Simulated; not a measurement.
**Band gap of WS2/WSe2 (heterobilayer) from density functionals to GW**

Aim: the gap of WS2/WSe2 (heterobilayer) at several levels of theory on one structure, with the time that each takes.

Program: an electronic-structure code. Level of theory: density functionals, hybrids and G0W0, plane waves, PAW. Results are calculated unless marked as measured.

### Step 1. The structure

The cell holds 6 atoms: 2 W, 2 S and 2 Se. Cell: a = 3.219 Å, b = 3.219 Å, c = 42.200 Å, α = 90.0°, β = 90.0°, γ = 120.0°. Regions: layer 1 (WS2), 3 atoms (1 W and 2 S); layer 2 (WSe2), 3 atoms (1 W and 2 Se). Vacuum lies along c.

The structure was relaxed with PBE-D3(BJ). At the settings of the band run the largest force is still 0.13 eV/Å. The runs that relaxed it are not among those shown. Spin-orbit coupling is left out unless a step names it. The default PAW set here is soft_1. Its files were made with PBE. The Coulomb interaction is cut off across the vacuum.

### Step 2. PBE on the 9×9×1 mesh

The cheap functional maps the bands first; the places of the edges decide which points the dearer methods must see.

This step: DFT, PBE, plane waves, PAW.

File input.yaml:

```yaml
crystal:
  lattice:
    - [3.2190022178, 0.0, 0.0]
    - [-1.6095011089, 2.7877376955, 0.0]
    - [0.0, 0.0, 42.2]
  atoms:
    - { symbol: W, position: [0.3333333333, 0.6666666667, 0.4245745955] }
    - { symbol: S, position: [0.6666666667, 0.3333333333, 0.4613509029] }
    - { symbol: S, position: [0.6666666667, 0.3333333333, 0.3877223768] }
    - { symbol: W, position: [0.6666666667, 0.3333333333, 0.5717748791] }
    - { symbol: Se, position: [0.0, 0.0, 0.6122776232] }
    - { symbol: Se, position: [0.0, 0.0, 0.5313146296] }
  periodic: [true, true, false]
kpoints:
  mp_grid: { grid: [9, 9, 1] }
  band_path:
    path:
      - [0, 0, 0]
      - [0.5, 0, 0]
      - [0.3333333333333, 0.3333333333333, 0]
      - [0, 0, 0]
    npoints: 10
hamiltonian:
  xc: pbe
  pseudopotentials: { kind: paw, paw: { folder: "./paw" } }
scf:
  occupations: { method: fermi_dirac, width: 0.02 }
  n_extra_bands: 6
output:
  eigenvalues: true
  forces: true
  stress: true
  write_density: true
  write_potential: true
  elf: true
  volumetric_format: npy
```

Started as:

```
$ dft run input.yaml --threads 3 --pin off --max-ram 92160MiB --backend cuda --events-out ev --progress --plain --runs-dir out --devices 1 --max-vram 13GiB
```

Numbers of over 12 decimals in the logs are rounded to 6 here.

Log:

```text
scf.n_extra_bands = 6 over 36 filled bands (N_el = 72.0): the run solves 42 bands
GPUs: using 1 of 1 available (devices: 1).
Engine: dft, x86_64-unknown-linux-gnu
Pseudopotentials: kind: paw
Pseudopotential: W, paw, valence charge 14, recommended cutoff 420 eV (normal), <dir>
Pseudopotential: S, paw, valence charge 6, recommended cutoff 420 eV (normal), <dir>
Pseudopotential: Se, paw, valence charge 16, recommended cutoff 420 eV (normal), <dir>
Functional definition: PBE
  parameter kappa = 0.804
  parameter beta = 0.066725
  exchange = pbe_x(kappa = kappa, mu = beta*pi^2/3)
  correlation = pbe_c(beta = beta)
device memory: the entry about to start is reckoned to put 6.1 GiB on a device that reports 55.4 GiB free (of which the cap on the GPU budget leaves the run 13.0 GiB)
GPU FFT provider: cuFFT
GPU libraries: cuBLAS 13.8.2, cuFFT 12.4.0, cuSOLVER 12.3.4
Crystal: 6 atoms, lattice volume = 378.692 Å³
Basis set: ecut = 420 eV, 7521 PW (Γ), exchange–correlation on 48×48×576 points (8 copies of the dense FFT grid, shifted against one another)
Bands: 42, of which v1, the nominal top of the filled ones, is band 36 counted from 1 (35 counted from 0)
Symmetry: 6 space group operations
Space group: P3m1 (ITA 156), of the structure as read, at distance tolerance 7.2e-5 Å
k-points: 12 of 81 (time reversal used)
Non-local potential: W, projectors of the file, l = 0: 3, l = 1: 2, l = 2: 2, l = 3: 1
Non-local potential: S, projectors of the file, l = 0: 2, l = 1: 2, l = 2: 1
Non-local potential: Se, projectors of the file, l = 0: 2, l = 1: 2, l = 2: 3, l = 3: 1
PAW form: soft (Blöchl's): semilocal exchange-correlation on the pseudo side does not see the compensation charge
PAW one-centre angular grid: W, 590 points (default); XC on 64 Gauss nodes
PAW one-centre angular grid: S, 110 points (default); XC on 64 Gauss nodes
PAW one-centre angular grid: Se, 590 points (default); XC on 64 Gauss nodes
Initial wavefunctions: pseudopotential atomic-orbital guess
GPU buffer pool allocated for 165888 grid points (all kernels)
GPU transforms: local potential and band sums: pruned to the plane-wave sphere, on 24×24×288
Functional: x = pbe(κ = 0.804, μ = 0.219515), c = pbe(β = 0.066725)
SCF iter   1: F=—  HF=-33518.857003 eV  |F-HF|=—  |Δ(HF+E_count)|=         —  Δρ=2.24e-2  dr2=2.64e0  ethr=3.10e-3  ⟨swp⟩=15.2  Hψ=3195  notcnv=0
preconditioner: auto → Resta (q_TF=auto, 2.069 Å⁻¹)  ε∞=2.9  [insulator: Δε(μ)=1.131 eV  Ē_g=8.417 eV  σ=0.020 eV  W_gap=1.00  n_scr=26 (ndim 8)  ℏωp=11.4 eV  f_vac=0.688  D(μ)=0.00/eV (n_scr^D=0)  ε∞_Penn≈2.9  vacuum switching on, ρ_ref=5.1e-3 e/Å³]
SCF iter   2: F=—  HF=-33518.251147 eV  |F-HF|=—  |Δ(HF+E_count)|=   6.06e-1  Δρ=1.09e-2  dr2=6.25e-1  ethr=3.10e-3  ⟨swp⟩=3.6  Hψ=1028  notcnv=0  defer=18
SCF iter   3: F=—  HF=-33518.175929 eV  |F-HF|=—  |Δ(HF+E_count)|=   7.52e-2  Δρ=6.03e-3  dr2=2.56e-1  ethr=8.69e-4  ⟨swp⟩=4.2  Hψ=1321  notcnv=0  defer=18
SCF iter   4: F=—  HF=-33518.144118 eV  |F-HF|=—  |Δ(HF+E_count)|=   3.18e-2  Δρ=1.99e-3  dr2=2.97e-2  ethr=3.56e-4  ⟨swp⟩=4.6  Hψ=1175  notcnv=0  defer=18
SCF iter   5: F=—  HF=-33518.145267 eV  |F-HF|=—  |Δ(HF+E_count)|=   1.15e-3  Δρ=1.18e-3  dr2=3.10e-2  ethr=4.12e-5  ⟨swp⟩=5.2  Hψ=1118  notcnv=0  defer=18
SCF iter   6: F=—  HF=-33518.143241 eV  |F-HF|=—  |Δ(HF+E_count)|=   2.03e-3  Δρ=6.73e-4  dr2=5.85e-3  ethr=4.12e-5  ⟨swp⟩=3.2  Hψ=719  notcnv=0  defer=18
SCF iter   7: F=—  HF=-33518.142842 eV  |F-HF|=—  |Δ(HF+E_count)|=   4.00e-4  Δρ=2.09e-4  dr2=3.26e-4  ethr=8.13e-6  ⟨swp⟩=3.0  Hψ=810  notcnv=0  defer=18
SCF iter   8: F=—  HF=-33518.142912 eV  |F-HF|=—  |Δ(HF+E_count)|=   7.09e-5  Δρ=1.14e-4  dr2=2.64e-4  ethr=4.53e-7  ⟨swp⟩=3.1  Hψ=992  notcnv=0  defer=18
SCF iter   9: F=—  HF=-33518.142841 eV  |F-HF|=—  |Δ(HF+E_count)|=   7.19e-5  Δρ=5.17e-5  dr2=2.52e-5  ethr=3.67e-7  ⟨swp⟩=2.8  Hψ=719  notcnv=0  defer=18
SCF iter  10: F=—  HF=-33518.143250 eV  |F-HF|=—  |Δ(HF+E_count)|=   4.10e-4  Δρ=1.56e-5  dr2=1.16e-6  ethr=3.50e-8  ⟨swp⟩=3.1  Hψ=883  notcnv=0  defer=18
SCF iter  11: F=—  HF=-33518.143251 eV  |F-HF|=—  |Δ(HF+E_count)|=   6.82e-7  Δρ=4.25e-6  dr2=1.44e-7  ethr=1.61e-9  ⟨swp⟩=3.0  Hψ=1101  notcnv=0  defer=18
SCF iter  12: F=-33518.143251 eV  HF=-33518.143251 eV  |F-HF|=7.39e-9  |Δ(HF+E_count)|=   6.74e-8  Δρ=1.98e-6  dr2=3.09e-8  ethr=1.39e-10  ⟨swp⟩=29.8  Hψ=6418  notcnv=0
SCF 1 converged in 12 iterations: F = -33518.143251 eV  dr2 = 3.09e-8
[...]
device memory: the entry about to start is reckoned to put 4.0 GiB on a device that reports 52.0 GiB free (of which the cap on the GPU budget leaves the run 13.0 GiB)
NSCF: frozen V_eff on 31 k-points
WARN: The input density's exchange-correlation potential varies sharply where the density is thin. Do not read a vacuum level from v_tot or v_xc, or from such a field of the output density. On a cell that repeats whose density bears no net charge and no dipole along the vacuum's axis use v_es (v_loc + v_h of the components); under efield.dipole_correction with no amplitude use v_es + v_field, which holds any external [...]
SCF converged after 12 iterations
Free energy (F): -33518.143251 eV
Harris-Foulkes:  -33518.143251 eV  (|F-HF|=7.39e-9)
Internal energy: -33518.143251 eV  (E = F + TS)
E sigma→0 (E₀):  -33518.143251 eV
Fermi energy:    -4.549057 eV
--- Per-component energies (eV) ---
  E_band       = -2279.332885
  E_kinetic    = 1279.283285
  E_local      = -362064.272262  (includes V_loc(G=0)·N_el)
  E_nonlocal   = -690.157768
  E_hartree    = 180362.813537
  E_xc         = -884.958612
  E_vxc        = -811.129757  (∫ρ·V_xc dr)
  E_paw        = -22632.048975  (= ΣΔE_a)
  E_vpaw       = -718.666161  (= ΣTr[D̂ρ^β])
  E_aug_tail   = -0.000421  (compensation charges beyond the density's cutoff)
  E_ewald      = 171111.197966
  E_smearing   = -0.000000  (= −TS)
  E_closure    = -0.000000  (closes the sum)
  Σ components = -33518.143251   (vs F -33518.143251, Δ=0.00e0)
--- Forces (eV/Å), atoms counted from 1 ---
  atom   1  W      0.00000000    -0.00000000    -0.08965188
  atom   2  S     -0.00000000     0.00000000    -0.02485002
  atom   3  S      0.00000000     0.00000000    -0.11191762
  atom   4  W      0.00000000    -0.00000000     0.07915776
  atom   5  Se     0.00000000     0.00000000     0.13254598
  atom   6  Se     0.00000000     0.00000000     0.01471491
  max |Σ_I F_I| component: 8.65e-7 eV/Å
--- 2D stress c σ (N/m, compression-positive) ---
        4.303562       0.000000       0.000000
        0.000000       4.303562       0.000000
        0.000000       0.000000       0.000000
  P = ½ c Tr σ = 4.3036 N/m
--- Band table (eV; the first three rows and the last of 12) ---
  k-point 0: bands = [... 32 lower, -6.0510, -6.0510, -5.8562, -5.0619, -2.8994, -2.8994, -2.6980, -2.6980, ... 2 higher]
  k-point 1: bands = [... 32 lower, -6.3777, -6.1664, -5.8778, -5.3375, -3.0353, -2.9630, -2.8711, -2.5490, ... 2 higher]
  k-point 2: bands = [... 32 lower, -6.6626, -6.5378, -6.2767, -6.0082, -3.4466, -3.1573, -3.0296, -2.6453, ... 2 higher]
  k-point 11: bands = [... 32 lower, -7.8808, -7.6706, -5.6917, -5.0785, -4.0349, -3.1126, -2.5099, -2.3509, ... 2 higher]
```

It took 21 s on 1 × NVIDIA H100 80GB HBM3 (shared by 6 runs) with 3 threads of AMD EPYC 7R13 (Zen 3), shared host; peak memory 1.1 GiB; 8.1 s of CPU time.

This step gave:

```yaml
filled_bands: 36
gap: 1.027 eV
valence_top_at: Γ
conduction_bottom_at: K
least_direct_gap: 1.044 eV
cell_height: 42.2 Å
thickness_between_outer_atoms: 9.476 Å
ionisation_potential_top_face: 4.974 eV
electron_affinity_top_face: 3.947 eV
```

The gap is indirect, with the least direct gap 0.017 eV higher.

### Step 3. PBE+SOC on the 9×9×1 mesh

Spin-orbit coupling can split or shift the edges; a non-collinear run measures by how much.

This step: DFT, PBE with spin-orbit coupling, plane waves, PAW.

Changes to input.yaml since step 2:

```diff
@@ -16,14 +16,13 @@
   band_path:
-    path:
-      - [0, 0, 0]
-      - [0.5, 0, 0]
-      - [0.3333333333333, 0.3333333333333, 0]
-      - [0, 0, 0]
-    npoints: 10
+    path: [[0.0, 0.0, 0.0], [0.5, 0.0, 0.0], [0.3333333333, 0.3333333333, 0.0]]
+    npoints: 1
 hamiltonian:
   xc: pbe
-  pseudopotentials: { kind: paw, paw: { folder: "./paw" } }
+  pseudopotentials: { kind: paw_fr, paw: { folder: "./paw" } }
 scf:
   occupations: { method: fermi_dirac, width: 0.02 }
-  n_extra_bands: 6
+  n_extra_bands: 12
+magnetization:
+  noncollinear: true
+  spin_orbit: true
 output:
@@ -32,5 +31 @@
   stress: true
-  write_density: true
-  write_potential: true
-  elf: true
-  volumetric_format: npy
```

Log:

```text
[...]
GPUs: using 1 of 1 available (devices: 1).
[...]
non-collinear run that drives no moment, with spin-orbit: no starting moment large enough to seed its density (crystal.atoms[].spin), no starting occupations that ask for one, no magnetisation constraint and no magnetic field, so the semilocal B_xc is pinned to zero
[...]
GPU FFT provider: cuFFT
GPU libraries: cuBLAS 13.8.2, cuFFT 12.4.0, cuSOLVER 12.3.4
Crystal: 6 atoms, lattice volume = 378.692 Å³
Basis set: ecut = 420 eV, 7521 PW (Γ), exchange–correlation on 48×48×576 points (8 copies of the dense FFT grid, shifted against one another)
Bands: 84, of which v1, the nominal top of the filled ones, is band 72 counted from 1 (71 counted from 0)
Symmetry: 6 space group operations + 6 with time reversal
[...]
k-points: 12 of 81 (time reversal used)
[...]
atom   2  S     -0.00000000     0.00000000    -0.02253263
  atom   3  S      0.00000000     0.00000000    -0.11366453
  atom   4  W     -0.00000000    -0.00000000     0.07921618
  atom   5  Se     0.00000000     0.00000000     0.14392569
  atom   6  Se     0.00000000     0.00000000     0.00260157
  max |Σ_I F_I| component: 1.60e-5 eV/Å
--- 2D stress c σ (N/m, compression-positive) ---
        4.280031       0.000000       0.000000
        0.000000       4.280031       0.000000
        0.000000       0.000000       0.000000
  P = ½ c Tr σ = 4.2800 N/m
--- Band table (eV; the first three rows and the last of 12) ---
  k-point 0: bands = [... 68 lower, -5.7473, -5.7473, -5.0191, -5.0191, -2.9682, -2.9682, -2.9184, -2.9184, ... 8 higher]
  k-point 1: bands = [... 68 lower, -5.8312, -5.7880, -5.3228, -5.2766, -3.1682, -3.1177, -2.9324, -2.8916, ... 8 higher]
  k-point 2: bands = [... 68 lower, -6.2507, -6.2503, -5.9532, -5.9443, -3.4855, -3.4849, -3.1909, -3.1604, ... 8 higher]
  k-point 11: bands = [... 68 lower, -5.8976, -5.4614, -5.2789, -4.8562, -4.0573, -4.0351, -3.2117, -3.1221, ... 8 higher]
[key lines of the parts left out:]
SCF converged after 12 iterations
Magnetization: |M| = 0.0000 μB,  M = (+0.0000, +0.0000, +0.0000) μB
Free energy (F): -33567.716688 eV
Fermi energy:    -4.459608 eV
```

Elapsed: 24 s, on 1 × NVIDIA H100 80GB HBM3 (shared by 6 runs) with 3 threads; peak memory 1.2 GiB.

Numbers from this step:

* gap: 0.7989 eV
* valence top at: K
* conduction bottom at: K
* least direct gap: 0.7989 eV
* cell height: 42.2 Å
* thickness between outer atoms: 9.476 Å
* ionisation potential (top face): 4.765 eV
* electron affinity (top face): 3.966 eV

The gap stands −0.23 eV against PBE, and the valence top moves to (0.333, 0.333, 0.000).

### Step 4. HSE06 on the 9×9×1 mesh

The screened hybrid is the usual rung above semilocal functionals: a quarter of exact exchange, cut off beyond a few ångström.

This step: DFT, HSE06, plane waves, PAW.

Changes to input.yaml since step 3:

```diff
@@ -19,13 +19,8 @@
 hamiltonian:
-  xc: pbe
-  pseudopotentials: { kind: paw_fr, paw: { folder: "./paw" } }
+  xc: hse06
+  pseudopotentials: { kind: paw, paw: { folder: "./paw" } }
 scf:
-  occupations: { method: fermi_dirac, width: 0.02 }
-  n_extra_bands: 12
-magnetization:
-  noncollinear: true
-  spin_orbit: true
+  occupations: { method: fixed }
+  n_extra_bands: 6
 output:
   eigenvalues: true
-  forces: true
-  stress: true
```

Log:

```text
[...]
GPUs: using 1 of 1 available (devices: 1).
[...]
davidson cushion auto → on  (no smearing: the cushion is to keep the highest requested band from converging to the state above it; pin scf.eigensolver.cushion to override)
[...]
GPU FFT provider: cuFFT
GPU libraries: cuBLAS 13.8.2, cuFFT 12.4.0, cuSOLVER 12.3.4
Crystal: 6 atoms, lattice volume = 378.692 Å³
Basis set: ecut = 420 eV, 7521 PW (Γ)
[...]
k-point 0: bands = [... 32 lower, -6.5554, -6.5554, -6.3173, -5.4560, -2.6085, -2.6085, -2.4389, -2.4389, ... 2 higher]
  k-point 1: bands = [... 32 lower, -6.9220, -6.7241, -6.3558, -5.7643, -2.7955, -2.6825, -2.6340, -2.2256, ... 2 higher]
  k-point 2: bands = [... 32 lower, -7.3041, -7.1649, -6.8172, -6.5060, -3.2632, -2.9488, -2.8047, -2.3387, ... 2 higher]
  k-point 11: bands = [... 32 lower, -8.7149, -8.4202, -6.1058, -5.4520, -4.0008, -2.9629, -2.2239, -1.9981, ... 2 higher]
  the weakly bound empty levels are not read free of the cell's end (exact_exchange)
[key lines of the parts left out:]
Free energy (F): -33524.024098 eV
Fermi energy:    -5.452029 eV
```

It took 52 s on 1 × NVIDIA H100 80GB HBM3 (shared by 6 runs) with 3 threads; peak memory 2.1 GiB; 77 s of CPU time.

Numbers from this step:

```
gap                             : 1.451 eV
valence top at                  : K
conduction bottom at            : K
least direct gap                : 1.451 eV
ionisation potential (top face) : 5.382 eV
electron affinity (top face)    : 3.931 eV
```

The gap stands +0.42 eV against PBE, and the valence top moves to (0.333, 0.333, 0.000).

[end of part 1 of 2]

[Paths, hosts, dates, memory and timing lines, banners, echoed tables and standing remarks are left out of the program output.]

[Logs are printed without paths, hosts, clocks, repeated set-up lines and the standing remarks that a program may print on its own settings, such as how far it seeks lower states.]

[Runs of the session that timed out or met a known fault of the program may be left out.]

[Cells called generated may have been cut or substituted from an entry of the Crystallography Open Database or the Materials Project.]

[Hosts, paths, dates, database ids (printed as entryN), source tags and the programs' standing remarks are cut or masked in the printed files.]
